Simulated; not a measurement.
# CsPbCl3 (model cell, started as cubic perovskite with Pb in the octahedra), mode at q = (-0.5, -0.5, -0.5) of 47.9i cm⁻¹, pattern of space group no. 140: energy from the parent against largest atomic shift, fitted and tested on a withheld row

System: CsPbCl3 (model cell, started as cubic perovskite with Pb in the octahedra), mode at q = (-0.5, -0.5, -0.5) of 47.9i cm⁻¹, pattern of space group no. 140, 2 Cs, 2 Pb and 6 Cl in the cell. Cell as run: a = 7.946, b = 7.946, c = 7.946 Å, angles 90.0, 60.0, 60.0°, 10 atoms. From the study “CsPbCl3 (model cell, started as cubic perovskite with Pb in the octahedra): a soft mode frozen in”.

Method: DFT PBEsol, scalar-relativistic, plane waves, PAW; PAW set soft_1. Settings shared by all rows: cutoff 420 eV. Of the 4 patterns followed to their end from this parent, this one reaches the lowest energy. Another end point lies within 1 meV/atom; how such a difference moves with mesh and cutoff was not tested. Each path keeps the symmetry of its pattern, so a lower phase may lie along a pattern not tried. Spin-orbit coupling is left out, which can matter for the heavy elements here. The starting cell was built on a prototype and not taken from a measurement, so the phase need not exist.

The table, with one value held back:

```
largest atomic shift (Å)  energy from the parent (meV/atom)
                       0                               0.00
                    0.04                              -0.10
                    0.08                              -0.38
                    0.14                              -1.14
                    0.22                              -2.68
                    0.32                                  ?
                    0.45                              -8.45
                     0.6                             -10.29
```

Q: Choose a law, fit it, and give the withheld energy from the parent (largest atomic shift = 0.32 Å).

**Law.** Measured from the parent, where it is zero, the energy is expanded in even powers of the amplitude, as for a mode whose two signs are alike. In symbols, E = c2 u² + c4 u⁴ + c6 u⁶, with energy from the parent in meV/atom.

**Fit.** Least squares on 6 rows gives c2 = -59.8651, c4 = 93.0042 and c6 = -16.9737.

```
largest atomic shift (Å)  computed      fit  computed − fit
                    0.04     -0.10   -0.096          -0.004
                    0.08     -0.38   -0.379          -0.001
                    0.14     -1.14   -1.138          -0.002
                    0.22     -2.68   -2.682           0.002
                    0.45     -8.45   -8.450           0.000
                     0.6    -10.29  -10.290           0.000
```

The quadratic term is negative, so the parent is unstable along this mode; the fit's minimum lies at u = 0.597 Å, 10.3 meV/atom down.

**Prediction.** At largest atomic shift = 0.32 Å the law predicts -5.173 meV/atom. The computed value is -5.17 meV/atom, within one unit of its last digit of the prediction. The row lies between fitted rows, so this is an interpolation. The miss is of the size of the rounding of the printed values.

Wall times in the study that this comes from, which may hold more runs than are used here (PBEsol, CsPbCl3, cutoff 420 eV), all on 4 threads of Intel Xeon Platinum 8375C at 2.90GHz (Ice Lake), shared host:

| run | atoms | k-mesh | q-mesh | runs | wall time |
| --- | --- | --- | --- | --- | --- |
| SCF | 5 | 4×4×4 | – | 1 | 2.8 s |
| cell relaxation | 5 | 6×6×6 | – | 2 | 4 to 7.4 s each |
| DFPT phonons | 5 | 6×6×6 | – | 1 | 96 s |
| cell relaxation | 5 | 8×8×8 | – | 1 | 4.7 s |
| DFPT phonons | 5 | 8×8×8 | – | 1 | 2.8 min |
| DFPT phonons | 5 | 8×8×8 | 2×2×2 | 1 | 5.5 min |
| SCF | 10 | 6×6×6 | – | 8 | 6.8 to 14 s each |

[Logs are printed without paths, hosts, clocks, repeated set-up lines and the standing remarks that a program may print on its own settings, such as how far it seeks lower states.]

[Hosts, paths, dates, database ids (printed as entryN), source tags and the programs' standing remarks are cut or masked in the printed files.]
